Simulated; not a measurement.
Related calculations, starting from Si2WN4 (monolayer).

The cell holds 7 atoms: 1 W, 4 N and 2 Si. Cell: a = 2.914 Å, b = 2.914 Å, c = 37.200 Å, α = 90.0°, β = 90.0°, γ = 120.0°. It derives from N4Si2W1. Vacuum lies along c.

```xyz
7
Lattice="2.9140 0.0000 0.0000 -1.4570 2.5236 0.0000 0.0000 0.0000 37.2000" Properties=species:S:1:pos:R:3
W     0.0000    0.0000   18.6000
N     0.0000    1.6824   19.8542
N     0.0000    1.6824   17.3458
Si    0.0000    1.6824   21.6019
Si    0.0000    1.6824   15.5981
N     1.4570    0.8412   22.1060
N     1.4570    0.8412   15.0940
```

The structure was relaxed with PBE. The runs that relaxed it are not among those shown. Spin-orbit coupling is left out unless a run names it.

G0W0 on PBE, 9×9×1 mesh, PAW set soft_1 files, bands and screening cutoff raised together. Program: an electronic-structure code.

```
                run  1000 / bands  G0W0 gap (eV)
762 bands, 112.5 eV         1.312          2.960
   424 bands, 75 eV         2.358          2.944
  87 bands, 22.5 eV         11.49          3.055
```

Fit the values against 1000 / bands by a straight line and predict the withheld run, 208 bands, 45 eV (1000 / bands = 4.808). How good is the prediction?

Least squares: the means are x = 5.055 and y = 2.987 eV; Σ(x − x̄)(y − ȳ) = 0.653 and Σ(x − x̄)² = 62.74, so the slope is 0.01041.

G0W0: 2.934 +0.01041 x eV, with an r.m.s. residual of 0.011 eV. It predicts 2.984 eV; the run gave 2.977 eV, a miss of −0.007 eV, 6 % of the range of the series. The prediction is good.

With all rows in place the slope between neighbours lies between -0.01567 and +0.01328, so the series is no line and its intercept is not to be trusted.

Limits: not at the basis limit; coarse mesh for a sheet; no spin-orbit coupling.

[Paths, hosts, dates, memory and timing lines, banners, echoed tables and standing remarks are left out of the program output.]

Wall times in the study that this comes from, which may hold more runs than are used here (G0W0, PBE, Si2WN4, 7 atoms, k-mesh 9×9×1, cutoff 420 eV, contour deformation), all on 1 × NVIDIA H100 80GB HBM3 (shared by up to 6 runs) with 3 threads of AMD EPYC 7R13 (Zen 3), shared host:

| empty bands | screening cutoff | wall time |
| --- | --- | --- |
| 403 | 75 eV | 44 s |
| 187 | 45 eV | 27 s |
| 66 | 22.5 eV | 12 s |
| 741 | 112.5 eV | 2.3 min |

[Logs are printed without paths, hosts, clocks, repeated set-up lines and the standing remarks that a program may print on its own settings, such as how far it seeks lower states.]

[Runs of the session that timed out or met a known fault of the program may be left out.]

[Cells called generated may have been cut or substituted from an entry of the Crystallography Open Database or the Materials Project.]

[Hosts, paths, dates, database ids (printed as entryN), source tags and the programs' standing remarks are cut or masked in the printed files.]
